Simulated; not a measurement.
# ZrC/GaN/ZrN: conductance against the thickness of the layer, part 3 of 3

How fast does the current through ZrC/GaN/ZrN fall with each added layer? The lower electrode is ZrC rock salt(111), the upper one ZrN rock salt(111); the barrier is GaN wurtzite(0001) (whole bilayers). In the first transport cell, after relaxation, the nearest pair of electrode and barrier is Zr–N at 2.65 Å, at a slant, at the lower face and Zr–N at 2.97 Å, along the normal, at the upper one. All share a net of side 3.33 Å, which strains the lower electrode by +0.0 %, the upper one by +2.4 % and the barrier by +3.4 %, against typed lattice constants near PBE's. The first steps treat the bulk electrodes alone.

PBE DFT, plane waves, PAW files (the session's first sound run).

So far, transmission at the Fermi level (a spin, zone mean): step 5 (the open system: T(E)) 0.00251; step 6 (34 atoms, atomic planes in the barrier 4, gap between the …) 0.00871. Also channels of the lower lead: step 5 0.333.

## 7. Conductance, 38 atoms

System of this step: ZrC/GaN/ZrN. The cell holds 38 atoms: 16 Zr, 7 C, 11 N and 4 Ga. Cell: a = 3.330 Å, b = 3.330 Å, c = 63.362 Å, α = 90.0°, β = 90.0°, γ = 120.0°. Regions: left electrode, 15 atoms (8 Zr and 7 C); barrier, 8 atoms (4 N and 4 Ga); right electrode, 15 atoms (8 Zr and 7 N). Vacuum lies along c.

Barrier layers are added or taken out in the middle, and the relaxed faces stay.

input.yaml reads:

```yaml
crystal:
  lattice:
    - [3.33, 0.0, 0.0]
    - [-1.665, 2.8838645946, 0.0]
    - [0.0, 0.0, 63.3616463489]
  atoms:
    - { symbol: Zr, position: [0.33333333, 0.66666667, 0.1104769273] }
    - { symbol: C, position: [0.66666667, 0.33333333, 0.1319302483] }
    - { symbol: Zr, position: [0.0, 0.0, 0.1533835692] }
    - { symbol: C, position: [0.33333333, 0.66666667, 0.1748368902] }
    - { symbol: Zr, position: [0.66666667, 0.33333333, 0.1962902111] }
    - { symbol: C, position: [0.0, 0.0, 0.2177435321] }
    - { symbol: Zr, position: [0.33333333, 0.66666667, 0.239196853] }
    - { symbol: C, position: [0.66666667, 0.33333333, 0.2606501739] }
    - { symbol: Zr, position: [0.0, 0.0, 0.2821034949] }
    - { symbol: C, position: [0.33333333, 0.66666667, 0.3035568158] }
    - { symbol: Zr, position: [0.66666667, 0.33333333, 0.3250101368] }
    - { symbol: C, position: [0.0, 0.0, 0.3464634577] }
    - { symbol: Zr, position: [0.33333333, 0.66666667, 0.3679167786] }
    - { symbol: C, position: [0.66666667, 0.33333333, 0.3893700996] }
    - { symbol: Zr, position: [0.0, 0.0, 0.405247467] }
    - { symbol: "N", position: [0.33333333, 0.66666667, 0.433920807] }
    - { symbol: Ga, position: [0.66666667, 0.33333333, 0.4456132029] }
    - { symbol: "N", position: [0.66666667, 0.33333333, 0.476343432] }
    - { symbol: Ga, position: [0.33333333, 0.66666667, 0.4864534342] }
    - { symbol: "N", position: [0.33333333, 0.66666667, 0.5172478528] }
    - { symbol: Ga, position: [0.66666667, 0.33333333, 0.5273835813] }
    - { symbol: "N", position: [0.66666667, 0.33333333, 0.5581391951] }
    - { symbol: Ga, position: [0.33333333, 0.66666667, 0.5690774415] }
    - { symbol: Zr, position: [0.66666667, 0.33333333, 0.6049914626] }
    - { symbol: "N", position: [0.0, 0.0, 0.6226410206] }
    - { symbol: Zr, position: [0.33333333, 0.66666667, 0.6431704092] }
    - { symbol: "N", position: [0.66666667, 0.33333333, 0.6636997978] }
    - { symbol: Zr, position: [0.0, 0.0, 0.6842291864] }
    - { symbol: "N", position: [0.33333333, 0.66666667, 0.7047585751] }
    - { symbol: Zr, position: [0.66666667, 0.33333333, 0.7252879637] }
    - { symbol: "N", position: [0.0, 0.0, 0.7458173523] }
    - { symbol: Zr, position: [0.33333333, 0.66666667, 0.7663467409] }
    - { symbol: "N", position: [0.66666667, 0.33333333, 0.7868761295] }
    - { symbol: Zr, position: [0.0, 0.0, 0.8074055182] }
    - { symbol: "N", position: [0.33333333, 0.66666667, 0.8279349068] }
    - { symbol: Zr, position: [0.66666667, 0.33333333, 0.8484642954] }
    - { symbol: "N", position: [0.0, 0.0, 0.868993684] }
    - { symbol: Zr, position: [0.33333333, 0.66666667, 0.8895230727] }
kpoints:
  mp_grid: { grid: [12, 12, 1] }
scf:
  occupations: { method: fermi_dirac, width: 0.1 }
  max_iter: 150
hamiltonian:
  xc: pbe
output:
  transmission:
    kmesh: [30, 30]
    e_range: [-0.26, 0.27]
    de: 0.0375
    leads: [[6, 8], [30, 32]]
```

Started as:

```sh
$ dft run input.yaml --threads 4 --pin off --max-ram 10240MiB --backend cpu --events-out ev --progress --plain --runs-dir out
```

Run time: 2.4 min. Hardware: 4 threads of Intel Xeon Platinum 8488C (Sapphire Rapids), shared host; peak memory 3.7 GiB.

This step gave:

One spin. The transmission, zone mean by energy, zero at the Fermi level:

```tsv
energy (eV)	transmission, zone mean
-0.260	6.2e-4
-0.223	0.00240
-0.185	0.00401
-0.147	0.00214
-0.110	0.00233
-0.072	0.00447
-0.035	0.00382
0.003	0.00385
0.040	0.00415
0.077	0.00346
0.115	0.00299
0.152	0.00233
0.190	0.00172
0.228	0.00197
0.265	0.00113
```

One spin. Open channels, zone mean against energy, zero at the Fermi level:

```tsv
energy (eV)	lower lead	upper lead
-0.260	0.407	1.27
-0.223	0.353	1.26
-0.185	0.347	1.27
-0.147	0.32	1.29
-0.110	0.327	1.34
-0.072	0.32	1.35
-0.035	0.293	1.37
0.003	0.273	1.37
0.040	0.28	1.38
0.077	0.3	1.41
0.115	0.343	1.45
0.152	0.353	1.43
0.190	0.367	1.46
0.228	0.407	1.49
0.265	0.387	1.49
```

Transmission over k1 and k2. At 0.0025 eV from the Fermi level; zeros and values more than six decades under the largest are shown at that floor.

log10 of the mean of each cell; the least values stand at a floor. Values, 12 rows by 16 columns:
```
-5.3 -4.7 -5.0 -6.5 -6.5 -6.5 -6.5 -5.0 -4.6 -6.2 -6.5 -6.5 -6.5 -6.5 -6.5 -6.5
-6.5 -4.6 -3.7 -4.0 -6.5 -6.5 -6.5 -4.0 -3.7 -5.3 -6.5 -6.5 -6.5 -6.5 -6.5 -6.5
-6.5 -6.5 -4.4 -3.5 -3.7 -6.5 -6.5 -3.8 -3.4 -4.7 -6.5 -6.5 -6.5 -6.5 -6.5 -6.5
-6.5 -6.5 -6.5 -4.8 -4.1 -4.2 -6.5 -6.5 -3.8 -5.4 -6.5 -6.5 -6.5 -6.5 -6.5 -6.5
-6.5 -6.5 -6.5 -6.5 -6.5 -3.6 -1.1 -1.3 -1.1 -2.8 -6.5 -6.5 -6.5 -6.5 -6.5 -6.5
-5.3 -4.4 -3.7 -3.5 -3.8 -3.5 -1.0 -2.1 -1.9 -1.1 -1.7 -3.8 -3.5 -3.6 -4.0 -5.3
-5.8 -5.4 -4.5 -3.9 -4.0 -6.5 -2.4 -1.4 -1.3 -1.1 -1.7 -6.5 -4.0 -3.9 -4.5 -5.4
-6.5 -6.5 -6.5 -6.5 -6.5 -6.5 -6.5 -3.3 -1.3 -1.4 -2.0 -6.5 -6.5 -6.5 -6.5 -6.5
-6.5 -6.5 -6.5 -6.5 -6.5 -6.5 -6.5 -4.0 -3.6 -5.4 -6.5 -3.8 -3.8 -4.6 -6.5 -6.5
-6.5 -6.5 -6.5 -6.5 -6.5 -6.5 -6.5 -3.9 -3.4 -4.7 -6.5 -4.8 -3.6 -3.5 -4.7 -6.5
-6.5 -6.5 -6.5 -6.5 -6.5 -6.5 -6.5 -4.9 -3.9 -5.3 -6.5 -6.5 -6.5 -4.3 -4.0 -5.7
-5.8 -6.5 -6.5 -6.5 -6.5 -6.5 -6.5 -5.4 -5.4 -6.2 -6.5 -6.5 -6.5 -6.5 -6.3 -5.2
```
Columns: k1 (b1) from -0.5 to 0.467; rows upwards: k2 (b2) from -0.5 to 0.467.

G = 3.0e12 S/m² (1/G = 0.332 Ω µm²), 0.34 times the step before of this kind. The largest error estimate is 110 %, from the mesh across the current. In the worse lead the potential repeats within 30 meV, which the program flags as too much for a lead, so G carries that doubt.

## 8. Conductance on a fine mesh, atomic planes in the barrier 12, gap between the electrodes 17.84 Å

System of this step: ZrC/GaN/ZrN. The cell holds 42 atoms: 16 Zr, 7 C, 13 N and 6 Ga. Cell: a = 3.330 Å, b = 3.330 Å, c = 68.544 Å, α = 90.0°, β = 90.0°, γ = 120.0°. Regions: left electrode, 15 atoms (8 Zr and 7 C); barrier, 12 atoms (6 N and 6 Ga); right electrode, 15 atoms (8 Zr and 7 N). Vacuum lies along c.

input.yaml reads:

```yaml
crystal:
  lattice:
    - [3.33, 0.0, 0.0]
    - [-1.665, 2.8838645946, 0.0]
    - [0.0, 0.0, 68.5443605642]
  atoms:
    - { symbol: Zr, position: [0.33333333, 0.66666667, 0.1021236458] }
    - { symbol: C, position: [0.66666667, 0.33333333, 0.1219548576] }
    - { symbol: Zr, position: [0.0, 0.0, 0.1417860695] }
    - { symbol: C, position: [0.33333333, 0.66666667, 0.1616172813] }
    - { symbol: Zr, position: [0.66666667, 0.33333333, 0.1814484931] }
    - { symbol: C, position: [0.0, 0.0, 0.201279705] }
    - { symbol: Zr, position: [0.33333333, 0.66666667, 0.2211109168] }
    - { symbol: C, position: [0.66666667, 0.33333333, 0.2409421287] }
    - { symbol: Zr, position: [0.0, 0.0, 0.2607733405] }
    - { symbol: C, position: [0.33333333, 0.66666667, 0.2806045523] }
    - { symbol: Zr, position: [0.66666667, 0.33333333, 0.3004357642] }
    - { symbol: C, position: [0.0, 0.0, 0.320266976] }
    - { symbol: Zr, position: [0.33333333, 0.66666667, 0.3400981878] }
    - { symbol: C, position: [0.66666667, 0.33333333, 0.3599293997] }
    - { symbol: Zr, position: [0.0, 0.0, 0.3746062619] }
    - { symbol: "N", position: [0.33333333, 0.66666667, 0.4011115793] }
    - { symbol: Ga, position: [0.66666667, 0.33333333, 0.4119199003] }
    - { symbol: "N", position: [0.66666667, 0.33333333, 0.4403265831] }
    - { symbol: Ga, position: [0.33333333, 0.66666667, 0.449672157] }
    - { symbol: "N", position: [0.33333333, 0.66666667, 0.4781381759] }
    - { symbol: Ga, position: [0.66666667, 0.33333333, 0.4875075308] }
    - { symbol: "N", position: [0.66666667, 0.33333333, 0.5159376789] }
    - { symbol: Ga, position: [0.33333333, 0.66666667, 0.5252832528] }
    - { symbol: "N", position: [0.33333333, 0.66666667, 0.5537492717] }
    - { symbol: Ga, position: [0.66666667, 0.33333333, 0.5631186266] }
    - { symbol: "N", position: [0.66666667, 0.33333333, 0.5915487747] }
    - { symbol: Ga, position: [0.33333333, 0.66666667, 0.6016599683] }
    - { symbol: Zr, position: [0.66666667, 0.33333333, 0.634858491] }
    - { symbol: "N", position: [0.0, 0.0, 0.6511735465] }
    - { symbol: Zr, position: [0.33333333, 0.66666667, 0.6701506856] }
    - { symbol: "N", position: [0.66666667, 0.33333333, 0.6891278246] }
    - { symbol: Zr, position: [0.0, 0.0, 0.7081049637] }
    - { symbol: "N", position: [0.33333333, 0.66666667, 0.7270821027] }
    - { symbol: Zr, position: [0.66666667, 0.33333333, 0.7460592418] }
    - { symbol: "N", position: [0.0, 0.0, 0.7650363808] }
    - { symbol: Zr, position: [0.33333333, 0.66666667, 0.7840135199] }
    - { symbol: "N", position: [0.66666667, 0.33333333, 0.8029906589] }
    - { symbol: Zr, position: [0.0, 0.0, 0.821967798] }
    - { symbol: "N", position: [0.33333333, 0.66666667, 0.840944937] }
    - { symbol: Zr, position: [0.66666667, 0.33333333, 0.8599220761] }
    - { symbol: "N", position: [0.0, 0.0, 0.8788992151] }
    - { symbol: Zr, position: [0.33333333, 0.66666667, 0.8978763542] }
kpoints:
  mp_grid: { grid: [12, 12, 1] }
scf:
  occupations: { method: fermi_dirac, width: 0.1 }
  max_iter: 150
hamiltonian:
  xc: pbe
output:
  transmission:
    kmesh: [30, 30]
    e_range: [-0.26, 0.27]
    de: 0.0375
    leads: [[6, 8], [34, 36]]
```

It took 2.9 min on 4 threads; peak memory 4.3 GiB.

G = 6.5e11 S/m² (1/G = 1.54 Ω µm²), 0.22 times the step before of this kind. The largest error estimate is 126 %, from the mesh across the current. In the worse lead the potential repeats within 29 meV, which the program flags as too much for a lead, so G carries that doubt.

## 9. Side by side

Times are for 4 threads of Intel Xeon Platinum 8488C (Sapphire Rapids), shared host. Results by setting:

```tsv
no.	gap between the electrodes (Å)	junction conductance (S/m²)	resistance-area product beyond the leads (Ω um²)	time	memory (GiB)
1	7.47	8.75e12	0.1116	2 min	3.1
2	12.66	3.01e12	0.3299	2.4 min	3.7
3	17.84	6.51e11	1.534	2.9 min	4.3
```

The runs together. The transmission, zone mean by energy, zero at the Fermi level:

```tsv
energy (eV)	7.47	12.66	17.84
-0.260	1.0e-3	6.2e-4	5.4e-4
-0.223	0.00100	0.00240	2.6e-4
-0.185	0.00129	0.00401	3.4e-4
-0.147	0.00169	0.00214	7.0e-4
-0.110	0.00227	0.00233	9.4e-4
-0.072	0.00326	0.00447	8.0e-4
-0.035	0.00500	0.00382	8.1e-4
0.003	0.00871	0.00385	8.8e-4
0.040	0.0174	0.00415	7.0e-4
0.077	0.0216	0.00346	6.9e-4
0.115	0.0247	0.00299	9.0e-4
0.152	0.0308	0.00233	0.00101
0.190	0.0325	0.00172	0.00117
0.228	0.0305	0.00197	0.00185
0.265	0.0226	0.00113	0.00371
```

## 10. Decay with thickness

This step: Fit of the logarithm of the conductance against the barrier's thickness, from PBE DFT, plane waves, PAW files.

No new run: the logarithm is fitted against the thickness.

This step gave:

```
decay constant of the conductance : 0.25 Å⁻¹
r.m.s. misfit of ln G             : 0.11
```

From the end points alone, β = ln(8.75e+12 / 6.51e+11) / 10.37 Å = 2.60 / 10.37 Å = 0.25 Å⁻¹. One end point carries an error estimate of 126 %; a factor of 2.3 on it would move β by 0.08 Å⁻¹.

## 11. A check of the settings, 38 atoms

This step: PBE DFT, plane waves, PAW files; ballistic transmission by layer matching between semi-infinite leads; changed: hamiltonian.hubbard = {"sites": [{"species": "Zr", "l": "d", "u_eff": 1.0}], "double_counting": "amf"}.

System of this step: ZrC/GaN/ZrN. The cell holds 38 atoms: 16 Zr, 7 C, 11 N and 4 Ga. Its edges and angles: a = 3.330 Å, b = 3.330 Å, c = 63.362 Å, α = 90.0°, β = 90.0°, γ = 120.0°. Regions: left electrode, 15 atoms (8 Zr and 7 C); barrier, 8 atoms (4 N and 4 Ga); right electrode, 15 atoms (8 Zr and 7 N). Vacuum lies along c.

This run repeats an earlier one, its twin (the spectrum run, 8 atomic planes between the electrodes), with two settings changed (hamiltonian.hubbard.sites, hamiltonian.hubbard.double_counting; files written aside). It is meant to test what a Hubbard term shifts. Where the input is shown as a difference, that is against the step before, not the twin.

input.yaml reads:

```yaml
crystal:
  lattice:
    - [3.33, 0.0, 0.0]
    - [-1.665, 2.8838645946, 0.0]
    - [0.0, 0.0, 63.3616463489]
  atoms:
    - { symbol: Zr, position: [0.33333333, 0.66666667, 0.1104769273] }
    - { symbol: C, position: [0.66666667, 0.33333333, 0.1319302483] }
    - { symbol: Zr, position: [0.0, 0.0, 0.1533835692] }
    - { symbol: C, position: [0.33333333, 0.66666667, 0.1748368902] }
    - { symbol: Zr, position: [0.66666667, 0.33333333, 0.1962902111] }
    - { symbol: C, position: [0.0, 0.0, 0.2177435321] }
    - { symbol: Zr, position: [0.33333333, 0.66666667, 0.239196853] }
    - { symbol: C, position: [0.66666667, 0.33333333, 0.2606501739] }
    - { symbol: Zr, position: [0.0, 0.0, 0.2821034949] }
    - { symbol: C, position: [0.33333333, 0.66666667, 0.3035568158] }
    - { symbol: Zr, position: [0.66666667, 0.33333333, 0.3250101368] }
    - { symbol: C, position: [0.0, 0.0, 0.3464634577] }
    - { symbol: Zr, position: [0.33333333, 0.66666667, 0.3679167786] }
    - { symbol: C, position: [0.66666667, 0.33333333, 0.3893700996] }
    - { symbol: Zr, position: [0.0, 0.0, 0.405247467] }
    - { symbol: "N", position: [0.33333333, 0.66666667, 0.433920807] }
    - { symbol: Ga, position: [0.66666667, 0.33333333, 0.4456132029] }
    - { symbol: "N", position: [0.66666667, 0.33333333, 0.476343432] }
    - { symbol: Ga, position: [0.33333333, 0.66666667, 0.4864534342] }
    - { symbol: "N", position: [0.33333333, 0.66666667, 0.5172478528] }
    - { symbol: Ga, position: [0.66666667, 0.33333333, 0.5273835813] }
    - { symbol: "N", position: [0.66666667, 0.33333333, 0.5581391951] }
    - { symbol: Ga, position: [0.33333333, 0.66666667, 0.5690774415] }
    - { symbol: Zr, position: [0.66666667, 0.33333333, 0.6049914626] }
    - { symbol: "N", position: [0.0, 0.0, 0.6226410206] }
    - { symbol: Zr, position: [0.33333333, 0.66666667, 0.6431704092] }
    - { symbol: "N", position: [0.66666667, 0.33333333, 0.6636997978] }
    - { symbol: Zr, position: [0.0, 0.0, 0.6842291864] }
    - { symbol: "N", position: [0.33333333, 0.66666667, 0.7047585751] }
    - { symbol: Zr, position: [0.66666667, 0.33333333, 0.7252879637] }
    - { symbol: "N", position: [0.0, 0.0, 0.7458173523] }
    - { symbol: Zr, position: [0.33333333, 0.66666667, 0.7663467409] }
    - { symbol: "N", position: [0.66666667, 0.33333333, 0.7868761295] }
    - { symbol: Zr, position: [0.0, 0.0, 0.8074055182] }
    - { symbol: "N", position: [0.33333333, 0.66666667, 0.8279349068] }
    - { symbol: Zr, position: [0.66666667, 0.33333333, 0.8484642954] }
    - { symbol: "N", position: [0.0, 0.0, 0.868993684] }
    - { symbol: Zr, position: [0.33333333, 0.66666667, 0.8895230727] }
kpoints:
  mp_grid: { grid: [12, 12, 1] }
scf:
  occupations: { method: fermi_dirac, width: 0.1 }
  max_iter: 150
hamiltonian:
  xc: pbe
  hubbard: { sites: [{ species: Zr, l: d, u_eff: 1.0 }], double_counting: amf }
output:
  transmission:
    kmesh: [12, 12]
    e_range: [-2.5, 2.5]
    de: 0.1
    leads: [[6, 8], [30, 32]]
  dos: { projected: true, e_range: [-6, 5], de: 0.05 }
  write_potential: true
  write_density: true
  volumetric_format: npy
```

It took 3.1 min on 4 threads; peak memory 5.5 GiB.

The run ended with an error after its SCF cycle had converged; no result of it is taken.

The program's message: “Error: transmission: the Hubbard projectors reach 11.9 Å along the current, further than the layers of crystal 0 that repeat its middle period. If it is a lead, lay that much of it and a period more o …”

## 12. The same cell, other settings, 34 atoms

This step: PBE DFT, plane waves, PAW files; ballistic transmission by layer matching between semi-infinite leads; changed: magnetization = null, crystal.atoms[0].spin = 2.0.

System of this step: ZrC/GaN/ZrN. The cell holds 34 atoms: 16 Zr, 7 C, 9 N and 2 Ga. Cell: a = 3.330 Å, b = 3.330 Å, c = 58.179 Å, α = 90.0°, β = 90.0°, γ = 120.0°. Regions: left electrode, 15 atoms (8 Zr and 7 C); barrier, 4 atoms (2 N and 2 Ga); right electrode, 15 atoms (8 Zr and 7 N). Vacuum lies along c.

This run repeats an earlier one, its twin (the conductance run, 4 atomic planes between the electrodes), with one setting changed (starting moments or atoms; files written aside). The setting was drawn as a possible misstep, on purpose. Where the input is shown as a difference, that is against the step before, not the twin.

input.yaml reads:

```yaml
crystal:
  lattice:
    - [3.33, 0.0, 0.0]
    - [-1.665, 2.8838645946, 0.0]
    - [0.0, 0.0, 58.1789321337]
  atoms:
    - { symbol: Zr, position: [0.33333333, 0.66666667, 0.1203184683], spin: 2.0 }
    - { symbol: C, position: [0.66666667, 0.33333333, 0.1436829008] }
    - { symbol: Zr, position: [0.0, 0.0, 0.1670473333] }
    - { symbol: C, position: [0.33333333, 0.66666667, 0.1904117659] }
    - { symbol: Zr, position: [0.66666667, 0.33333333, 0.2137761984] }
    - { symbol: C, position: [0.0, 0.0, 0.2371406309] }
    - { symbol: Zr, position: [0.33333333, 0.66666667, 0.2605050635] }
    - { symbol: C, position: [0.66666667, 0.33333333, 0.283869496] }
    - { symbol: Zr, position: [0.0, 0.0, 0.3072339285] }
    - { symbol: C, position: [0.33333333, 0.66666667, 0.330598361] }
    - { symbol: Zr, position: [0.66666667, 0.33333333, 0.3539627936] }
    - { symbol: C, position: [0.0, 0.0, 0.3773272261] }
    - { symbol: Zr, position: [0.33333333, 0.66666667, 0.4006916586] }
    - { symbol: C, position: [0.66666667, 0.33333333, 0.4240560912] }
    - { symbol: Zr, position: [0.0, 0.0, 0.4413478513] }
    - { symbol: "N", position: [0.33333333, 0.66666667, 0.4725754789] }
    - { symbol: Ga, position: [0.66666667, 0.33333333, 0.4853094606] }
    - { symbol: "N", position: [0.66666667, 0.33333333, 0.5187772097] }
    - { symbol: Ga, position: [0.33333333, 0.66666667, 0.5306898605] }
    - { symbol: Zr, position: [0.66666667, 0.33333333, 0.5698031859] }
    - { symbol: "N", position: [0.0, 0.0, 0.5890250074] }
    - { symbol: Zr, position: [0.33333333, 0.66666667, 0.6113832016] }
    - { symbol: "N", position: [0.66666667, 0.33333333, 0.6337413958] }
    - { symbol: Zr, position: [0.0, 0.0, 0.65609959] }
    - { symbol: "N", position: [0.33333333, 0.66666667, 0.6784577841] }
    - { symbol: Zr, position: [0.66666667, 0.33333333, 0.7008159783] }
    - { symbol: "N", position: [0.0, 0.0, 0.7231741725] }
    - { symbol: Zr, position: [0.33333333, 0.66666667, 0.7455323667] }
    - { symbol: "N", position: [0.66666667, 0.33333333, 0.7678905608] }
    - { symbol: Zr, position: [0.0, 0.0, 0.790248755] }
    - { symbol: "N", position: [0.33333333, 0.66666667, 0.8126069492] }
    - { symbol: Zr, position: [0.66666667, 0.33333333, 0.8349651434] }
    - { symbol: "N", position: [0.0, 0.0, 0.8573233376] }
    - { symbol: Zr, position: [0.33333333, 0.66666667, 0.8796815317] }
kpoints:
  mp_grid: { grid: [12, 12, 1] }
scf:
  occupations: { method: fermi_dirac, width: 0.1 }
  max_iter: 150
hamiltonian:
  xc: pbe
output:
  transmission:
    kmesh: [30, 30]
    e_range: [-0.26, 0.27]
    de: 0.0375
    leads: [[6, 8], [26, 28]]
```

It took 0.02 s on 4 threads; peak memory 0.052 GiB.

The input was rejected at the start.

The program's message: “Error: inconsistent input (magnetization.spin_polarized): false but per-atom `spin:`, `per_species`, `initial_magnetization`, `magnetic_field`, or `spin_locking` is set”

The change that led to it: crystal.atoms[0].spin = 2.0.

## 13. What came out

| Quantity | Value |
| --- | --- |
| 1/G at 7.47 Å gap | 0.114 Ω um² |
| 1/G at 17.8 Å gap | 1.54 Ω um² |
| decay constant β | 0.25 Å⁻¹ |

A fit of ln G against d gives β = 0.25 Å⁻¹, and step by step the slopes are 0.21 and 0.30 Å⁻¹. They differ by more than a fifth, so the fit is an average; how much of this is a real bend and how much error of the runs wasn't traced. At the Fermi level the layers of the barrier in the wide-window run (8 planes) hold from 0.011 to 0.19 states an eV and atom. The program's largest error estimate on these conductances is 126 %, from the mesh across the current, in the run that gave 6.5e11 S/m², so that value may be off by a large factor, and what is derived from it shares the doubt. In 3 of these 3 runs a lead's potential steps by more than 25 meV, which the program flags as too much. No spin-orbit coupling, phonons, disorder or image charges enter; the interfaces are ordered, one cell wide and lattice-matched by strain. Semilocal gaps are too small, which can bring a band edge of the barrier nearer to the Fermi level than it is.

[Logs are printed without paths, hosts, clocks, repeated set-up lines and the standing remarks that a program may print on its own settings, such as how far it seeks lower states.]

[Hosts, paths, dates, database ids (printed as entryN), source tags and the programs' standing remarks are cut or masked in the printed files.]
